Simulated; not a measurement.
# Tc of LaAlB in the AlB2 type from its phonons

Aim: the phonon-mediated transition temperature of LaAlB in the AlB2 type at ambient pressure, over a range of μ*. The cell shown first is a relaxed one, from steps not shown here.

Main program and level: unnamed code; DFT PBE, scalar-relativistic, plane waves, PAW; PAW set soft_1.

Report form: the programs' logs are mostly left out.

The structure was built from a prototype and need not be the compound's stable phase.

## 1. The cell after earlier relaxation steps

The structure is hexagonal, space group P-6m2 (No. 187). Conventional cell: a = 3.871 Å, b = 3.871 Å, c = 4.473 Å, α = 90.00°, β = 90.00°, γ = 120.00°. La has 6 Al at 3.16 Å and 6 B at 3.16 Å nearest. Nearest to B lie 3 Al at 2.23 Å and 6 La at 3.16 Å. Al has 3 B at 2.23 Å and 6 La at 3.16 Å nearest. Farther neighbours are not listed.

## 2. Electron–phonon run: q 3×3×2, k 6×6×6, scattering 12×12×8

The run that gives the couplings also evaluates McMillan's and Allen and Dynes's formulas and, where asked, the Eliashberg equations, over a range of μ*.

Input file input.yaml:

```yaml
crystal:
  lattice:
    - [3.871066803, 0.0, 0.0]
    - [-1.9355334015, 3.3524421911, 0.0]
    - [0.0, 0.0, 4.4727303778]
  atoms:
    - { symbol: La, position: [0.0, 0.0, 0.0] }
    - { symbol: B, position: [0.3333333333, 0.6666666667, 0.5] }
    - { symbol: Al, position: [0.6666666667, 0.3333333333, 0.5] }
kpoints:
  mp_grid: { grid: [6, 6, 6] }
hamiltonian:
  xc: pbe
  pseudopotentials: { kind: paw, paw: { folder: soft_1 } }
scf:
  occupations: { method: methfessel_paxton, width: 0.2 }
output:
  eigenvalues: true
phonons:
  method: dfpt
  qmesh: [3, 3, 2]
  temperatures: { t_max: 1000, t_step: 50 }
  qpath:
    path:
      - [[0.0, 0.0, 0.0], [0.5, 0.0, 0.0], [0.33333333, 0.33333333, 0.0], [0.0, 0.0, 0.0], [0.0, 0.0, 0.5], [0.5, 0.0, 0.5], [0.33333333, 0.33333333, 0.5], [0.0, 0.0, 0.5]]
      - [[0.5, 0.0, 0.5], [0.5, 0.0, 0.0]]
      - [[0.33333333, 0.33333333, 0.5], [0.33333333, 0.33333333, 0.0]]
    npoints: 10
  electrical_resistivity:
    mesh: [12, 12, 8]
    temperatures: [20.0, 50.0, 77.0, 100.0, 150.0, 200.0, 300.0, 400.0, 600.0, 800.0]
  superconductivity: { mesh: [12, 12, 8] }
```

On the command line:

```
dft run input.yaml --threads 4 --pin off --max-ram 12288MiB --backend cpu --events-out ev --progress --plain --runs-dir out
```

Run time: 4.5 min. Hardware: 4 threads of Arm Neoverse V2, shared host; peak memory 3.8 GiB; 18 min of CPU time.

Numbers from this step:

```
volume per atom                                                                : 19.35 Å³/atom
metallic on mesh                                                               : yes
gap on the k-mesh                                                              : 0 eV
zero point energy                                                              : 0.1357 eV/cell
share of imaginary modes in the plain interpolation between solved wavevectors : 0
highest frequency, solved or plainly interpolated                              : 504.3 cm⁻¹
Debye temperature (second moment)                                              : 529 K
resistivity at 300 K                                                           : 82.03 μΩ cm, mean of the axes
coupling constant λ                                                            : 1.596
density of states at the Fermi level                                           : 1.869 states/eV a spin and cell
log mean phonon energy ħω_log                                                  : 12.51 meV
transport coupling constant λ_tr                                               : 1.658, 1.658, 1.629 (xx, yy, zz)
Drude plasma energy                                                            : 4.451, 4.451, 4.183 eV (xx, yy, zz)
resistivity times mean free path                                               : 9.834, 9.834, 10.89 × 10⁻¹⁶ Ω m² (xx, yy, zz)
second-moment phonon energy ħω₂                                                : 19.87 meV
```

Transition temperatures:

```tsv
μ*	McMillan Tc (K)	Allen–Dynes Tc (K)	isotropic Fermi-surface Tc (K)	isotropic full bandwidth Tc (K)	anisotropic Fermi-surface Tc (K)	anisotropic full bandwidth Tc (K)	anisotropic narrow window Tc (K)
0.08	18.5	21.9	20.6	17.6	20.9	19.2	19.2
0.1	17.5	20.4	19	16.3	19.3	17.8	17.8
0.12	16.6	19	17.5	15.1	17.9	16.4	16.4
0.13	16.1	18.3	16.8	14.5	17.1	15.7	15.7
0.14	15.6	17.7	16.2	13.9	16.4	15.1	15.1
0.16	14.6	16.4	14.8	12.7	15.1	13.8	13.8
0.2	12.7	14	12.4	10.5	12.7	11.3	11.4
```

## 3. Electron–phonon run: scattering mesh 18×18×12

The next rung changes the scattering mesh, which samples the Fermi surface.

input.yaml: that of step 2 with these lines changed.

```diff
@@ -29,4 +29,4 @@
   electrical_resistivity:
-    mesh: [12, 12, 8]
+    mesh: [18, 18, 12]
     temperatures: [20.0, 50.0, 77.0, 100.0, 150.0, 200.0, 300.0, 400.0, 600.0, 800.0]
-  superconductivity: { mesh: [12, 12, 8] }
+  superconductivity: { mesh: [18, 18, 12] }
```

Wall time 4.9 min (4 threads); peak memory 3.8 GiB.

This step gave:

```yaml
resistivity_at_300_k: 80.7 μΩ cm, mean of the axes
coupling_constant_lambda: 1.332
density_of_states_at_the_fermi_level: 1.523 states/eV a spin and cell
log_mean_phonon_energy_omega_log: 13.34 meV
transport_coupling_constant_lambda_tr: 1.356, 1.356, 1.391 (xx, yy, zz)
drude_plasma_energy: 4.309, 4.309, 4.268 eV (xx, yy, zz)
resistivity_times_mean_free_path: 10.33, 10.33, 10.89 × 10⁻¹⁶ Ω m² (xx, yy, zz)
second_moment_phonon_energy_omega: 20.84 meV
```

Transition temperatures:

```tsv
μ*	McMillan Tc (K)	Allen–Dynes Tc (K)	isotropic Fermi-surface Tc (K)	isotropic full bandwidth Tc (K)	anisotropic Fermi-surface Tc (K)	anisotropic full bandwidth Tc (K)	anisotropic narrow window Tc (K)
0.08	16.7	19	17.8	17.5	18	17.7	17.7
0.1	15.6	17.6	16.3	16	16.4	16.2	16.2
0.12	14.6	16.2	14.8	14.6	15	14.8	14.8
0.13	14.1	15.6	14.1	14	14.3	14.1	14.1
0.14	13.6	14.9	13.5	13.3	13.6	13.5	13.5
0.16	12.5	13.7	12.2	12.1	12.3	12.2	12.2
0.2	10.5	11.3	9.84	9.74	9.97	9.85	9.89
```

Between step 2 and this run (scattering mesh 18×18×12) the value for the log mean phonon energy ħω_log moves from 12.5 meV to 13.3 meV (+7 %).

## 4. Electron–phonon run: q 3×3×2, k 9×9×6, scattering 12×12×12

The next rung changes the k mesh of the density and its response; the scattering mesh, which samples the Fermi surface.

input.yaml: that of step 3 with these lines changed.

```diff
@@ -10,3 +10,3 @@
 kpoints:
-  mp_grid: { grid: [6, 6, 6] }
+  mp_grid: { grid: [9, 9, 6] }
 hamiltonian:
@@ -29,4 +29,4 @@
   electrical_resistivity:
-    mesh: [18, 18, 12]
+    mesh: [12, 12, 12]
     temperatures: [20.0, 50.0, 77.0, 100.0, 150.0, 200.0, 300.0, 400.0, 600.0, 800.0]
-  superconductivity: { mesh: [18, 18, 12] }
+  superconductivity: { mesh: [12, 12, 12] }
```

The job ended after 4.7 min (4 threads; peak memory 3.5 GiB).

Numbers from this step:

| Property | Result |
| --- | --- |
| zero point energy | 0.1356 eV/cell |
| highest frequency, solved or plainly interpolated | 504.7 cm⁻¹ |
| resistivity at 300 K | 80.29 μΩ cm, mean of the axes |
| coupling constant λ | 1.351 |
| density of states at the Fermi level | 1.538 states/eV a spin and cell |
| log mean phonon energy ħω_log | 13.07 meV |
| transport coupling constant λ_tr | 1.365, 1.365, 1.415 (xx, yy, zz) |
| Drude plasma energy | 4.445, 4.445, 4.196 eV (xx, yy, zz) |
| resistivity times mean free path | 9.906, 9.906, 11.35 × 10⁻¹⁶ Ω m² (xx, yy, zz) |
| second-moment phonon energy ħω₂ | 20.63 meV |

Transition temperatures:

```tsv
μ*	McMillan Tc (K)	Allen–Dynes Tc (K)	isotropic Fermi-surface Tc (K)	isotropic full bandwidth Tc (K)	anisotropic Fermi-surface Tc (K)	anisotropic full bandwidth Tc (K)	anisotropic narrow window Tc (K)
0.08	16.6	18.9	17.7	17.3	17.9	17.6	17.7
0.1	15.6	17.5	16.2	15.9	16.4	16.2	16.2
0.12	14.5	16.2	14.8	14.5	14.9	14.8	14.8
0.13	14	15.5	14.1	13.9	14.3	14.1	14.1
0.14	13.5	14.9	13.4	13.2	13.6	13.4	13.5
0.16	12.5	13.7	12.2	12	12.3	12.2	12.2
0.2	10.5	11.4	9.88	9.73	10	9.89	9.94
```

The Eliashberg function α²F has structure finer than the step of the table below, so its rows give means over 2 meV, whole bins alone (the curve runs from 0.244 to 62.3 meV). Peaks (meV: height): α²F 8.6: 1.08, 12.0: 0.832, 22.2: 0.761, 31.0: 0.682, 58.9: 0.324, 61.3: 0.958; α²F tr 8.6: 0.922, 12.0: 0.911, 22.2: 0.856, 31.0: 0.754, 58.4: 0.323, 61.3: 0.955.

Eliashberg function α²F against phonon energy; means over each step:

```tsv
phonon energy (meV)	α²F	α²F tr
2	1.5e-4	4.3e-5
4	0.00326	0.00225
6	0.169	0.174
8	0.710	0.651
10	0.579	0.560
12	0.641	0.651
14	0.0635	0.0579
16	0.00955	0.0130
18	0.120	0.175
20	0.244	0.313
22	0.557	0.637
24	0.281	0.302
26	0.0279	0.0375
28	0.0487	0.0617
30	0.475	0.497
32	0.299	0.373
34	0.0545	0.0686
36	0.0268	0.0250
38	0.0468	0.0493
40	0.0298	0.0333
42	1.2e-4	2.0e-4
44	0	0
46	0	0
48	0	0
50	0	0
52	0	0
54	0.00303	0.00470
56	0.0646	0.0846
58	0.244	0.268
60	0.323	0.313
```

The Eliashberg function α²F has structure finer than the step of the table below, so its rows give means over 2.5 meV, whole bins alone (the curve runs from 0.244 to 62.3 meV). Peaks (meV: height): α²F 8.55: 1.08, 11.97: 0.832, 22.23: 0.761, 61.33: 0.958; La 8.55: 0.975, 12.46: 0.789; B 22.23: 0.63, 31.03: 0.105, 58.88: 0.249, 61.33: 0.814; Al 8.55: 0.0923, 22.23: 0.0818, 31.03: 0.527, 61.33: 0.144.

Table of Eliashberg function α²F by phonon energy; means over each step:

```tsv
phonon energy (meV)	α²F	La	B	Al
2.5	5.0e-4	3.9e-4	1.3e-5	4.9e-5
5.0	0.0465	0.0397	9.4e-4	0.00586
7.5	0.555	0.494	0.00671	0.0542
10.0	0.615	0.573	0.00647	0.0356
12.5	0.510	0.488	0.0136	0.00843
15.0	0.00733	0.00709	9.9e-5	1.5e-4
17.5	0.0869	0.00442	0.0715	0.0110
20.0	0.246	0.0136	0.200	0.0331
22.5	0.542	0.0304	0.457	0.0555
25.0	0.107	0.00436	0.0829	0.0193
27.5	0.0378	0.00262	0.00804	0.0271
30.0	0.446	0.0344	0.0581	0.354
32.5	0.202	0.0114	0.0218	0.169
35.0	0.0377	0.00182	0.00495	0.0310
37.5	0.0381	0.00112	0.00212	0.0349
40.0	0.0308	9.2e-4	5.4e-4	0.0293
42.5	1.4e-5	0	0	1.3e-5
45.0	0	0	0	0
47.5	0	0	0	0
50.0	0	0	0	0
52.5	0	0	0	0
55.0	0.0237	2.2e-5	0.0222	0.00140
57.5	0.197	1.9e-4	0.164	0.0326
60.0	0.373	2.9e-4	0.301	0.0718
```

Anisotropic full-bandwidth solution, weighted at the Fermi level. Gaps:

```tsv
mu*	T (K)	mean gap (meV)	5 % (meV)	95 % (meV)	mean Z
0.1	4.04	2.94	2.76	3.18	2.2
0.1	8.09	2.83	2.65	3.07	2.2
0.1	12.1	2.33	2.16	2.54	2.22
0.1	14.6	1.59	1.47	1.75	2.26
0.13	3.53	2.51	2.37	2.73	2.21
0.13	7.05	2.42	2.28	2.63	2.21
0.13	10.6	1.99	1.86	2.17	2.24
0.13	12.7	1.36	1.26	1.49	2.27
0.16	3.05	2.13	2.01	2.32	2.23
0.16	6.1	2.05	1.94	2.24	2.23
0.16	9.14	1.69	1.59	1.85	2.25
0.16	11	1.16	1.08	1.27	2.27
```

dTc/da2F against phonon energy:

```tsv
phonon energy (meV)	dTc/da2F (K/meV)
2	-
4	1.83
6	2.26
8	2.43
10	2.43
12	2.36
14	2.27
16	2.16
18	2.04
20	1.94
22	1.83
24	1.74
26	1.65
28	1.56
30	1.49
32	1.42
34	1.35
36	1.29
38	1.23
40	1.18
42	1.13
44	1.08
46	1.03
48	0.996
50	0.958
52	0.922
54	0.888
56	0.855
58	0.825
60	0.796
62	0.770
```

Table of share of the Fermi-level states by lambda of a state:

```tsv
lambda of a state	share of the Fermi-level states
1.030	6.0e-4
1.060	7.0e-4
1.090	0
1.120	0
1.150	0.0086
1.180	2.0e-4
1.210	0.0374
1.240	0.0548
1.270	0.111
1.300	0.0929
1.320	0.182
1.350	0.148
1.380	0.112
1.410	0.0715
1.440	0.0452
1.470	0.0481
1.500	0.0494
1.530	0.0197
1.560	0.0166
1.590	1.0e-4
1.620	8.0e-4
1.650	5.0e-4
1.680	0
1.710	9.0e-4
```

## 5. What came out

```yaml
meshes: q 3×3×2, k 9×9×6, scattering 12×12×12
coupling_constant_lambda: 1.35
log_mean_phonon_energy_omega_log: 13.1 meV
allen_dynes_tc_at_mu_star_0p1: 17.5 K
allen_dynes_tc_at_mu_star_0p13: 15.5 K
anisotropic_eliashberg_tc_at_mu_star_0p1: 16.2 K
anisotropic_eliashberg_tc_at_mu_star_0p13: 14.1 K
```

What this shows: In the last run (PBE, q 3×3×2, k 9×9×6, scattering 12×12×12), with λ = 1.4 and ħω_log = 13.1 meV, Tc at μ* = 0.13 is 14 K by McMillan's formula, 16 K by Allen and Dynes's and 14 K by the anisotropic Eliashberg equations. Raising μ* from 0.10 to 0.16 lowers the Allen–Dynes value from 18 to 14 K. The mean gap at a quarter of Tc gives 2Δ/k_B Tc = 4.13, against 3.53 in weak-coupling theory. By the run's own test λ is not converged in the fine mesh: it moves by 2 % between the two finest, and by up to 33 % in the other runs. The run's transport test calls it not converged in the mesh; ρ(300 K) moves by 34 % in the component that moves most. Over the runs, λ takes the values 1.60, 1.33 and 1.35, in the order shown. The structure is a hand-built model. The compound is a prototype filled by a generator; whether it can be made, and whether it orders so, was not tested. μ* is a typed number, phonons are harmonic, and spin fluctuations are left out; at μ* = 0.13 McMillan's formula turns 1 % in λ into about 1.2 % in Tc.

[Logs are printed without paths, hosts, clocks, repeated set-up lines and the standing remarks that a program may print on its own settings, such as how far it seeks lower states.]

[Hosts, paths, dates, database ids (printed as entryN), source tags and the programs' standing remarks are cut or masked in the printed files.]
